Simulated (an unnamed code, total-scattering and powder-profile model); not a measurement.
# ZnBi2: G(r) from the structure

Space group I4_122 (no. 98), a = 8.7066 Å, c = 4.8750 Å.

| site | atom | x | y | z |
| --- | --- | --- | --- | --- |
| 8f | Bi | 3/4 | 0.5250 | 7/8 |
| 4a | Zn | 0 | 0 | 0 |

A made-up structure: cell and coordinates come from a r2SCAN relaxation of a made-up starting structure.

G(r) = 4πr[ρ(r) − ρ₀] is calculated in real space: each pair gives a Gaussian of variance (Ui + Uj)(1 − δ₂/r² + Qbroad²r²) and weight bi bj/⟨b⟩², damped by exp(−(Qdamp r)²/2) and cut at Qmax. Settings: neutron weights, Uiso Bi 0.0055, Zn 0.0071 Å², Qmax 35 Å⁻¹, Qdamp 0.006 Å⁻¹, Qbroad 0 Å⁻¹, δ₂ 2 Å², r up to 10.0 Å.

Q: Where are the maxima of G(r), and which pairs make the first ones?

| maximum (Å) | G (Å⁻²) | heaviest pairs near it |
| --- | --- | --- |
| 2.89 | 2.6 | Bi–Zn 2.851 Å, 2 per Bi on average |
| 3.68 | 1.7 | Bi–Zn 3.751 Å, 2 per Bi on average; Bi–Bi 3.599 Å, 2 per Bi on average |

Weights bi bj/⟨b⟩² an atom pair: Bi–Bi 1.27, Bi–Zn 0.84, Zn–Zn 0.56.

Further pairs under 3.3 Å, not among the heaviest above: Bi–Bi 3.026 Å, 2 per Bi.

Maxima of clear prominence from the shortest distance on, r in Å (G in Å⁻²): 2.89 (2.6), 3.68 (1.7), 4.62 (2.7), 6.62 (6.2), 7.13 (2.0), 7.72 (-0.2), 9.59 (3.1).

r in Å, G in Å⁻²: 0.90 -0.4, 1.00 -0.4, 1.10 -0.5, 1.20 -0.5, 1.30 -0.5, 1.40 -0.6, 1.50 -0.6, 1.60 -0.7, 1.70 -0.7, 1.80 -0.7, 1.90 -0.8, 2.00 -0.8, 2.10 -0.9, 2.20 -0.9, 2.30 -0.9, 2.40 -1.0, 2.50 -1.0, 2.60 -0.9, 2.70 -0.1, 2.80 1.8, 2.90 2.6, 3.00 2.1, 3.10 0.6, 3.20 -0.9, 3.30 -1.3, 3.40 -1.1, 3.50 -0.2, 3.60 1.3, 3.70 1.7, 3.80 0.7, 3.90 -0.8, 4.00 -1.5, 4.10 -1.6, 4.20 -1.4, 4.30 -0.5, 4.40 0.5, 4.50 1.5, 4.60 2.7, 4.70 2.2, 4.80 1.3, 4.90 1.3, 5.00 1.2, 5.10 0.4, 5.20 -0.6, 5.30 -0.9, 5.40 -0.9, 5.50 -1.5, 5.60 -1.8, 5.70 -1.9, 5.80 -2.1, 5.90 -2.3, 6.00 -2.4, 6.10 -2.3, 6.20 -1.9, 6.30 -1.1, 6.40 -0.2, 6.50 2.8, 6.60 6.0, 6.70 5.0, 6.80 2.5, 6.90 1.4, 7.00 1.2, 7.10 1.9, 7.20 1.4, 7.30 -0.4, 7.40 -1.2, 7.50 -1.2, 7.60 -0.7, 7.70 -0.2, 7.80 -0.3, 7.90 -0.3, 8.00 -0.8, 8.10 -1.6, 8.20 -1.6, 8.30 -1.8, 8.40 -2.7, 8.50 -3.0, 8.60 -2.0, 8.70 -0.5, 8.80 -0.1, 8.90 0.1, 9.00 0.9, 9.10 0.9, 9.20 0.8, 9.30 1.6, 9.40 1.9, 9.50 2.5, 9.60 3.1, 9.70 2.0, 9.80 0.7, 9.90 0.6, 10.00 0.2

Measured cost: 69 s on 4 threads of AMD EPYC 7B13 (Zen 3), shared host (unnamed code, cell relaxation, r2SCAN, ZnBi2, 6 atoms, k-mesh 6×6×6, cutoff 500 eV).

[A formula made up here can match a known compound.]
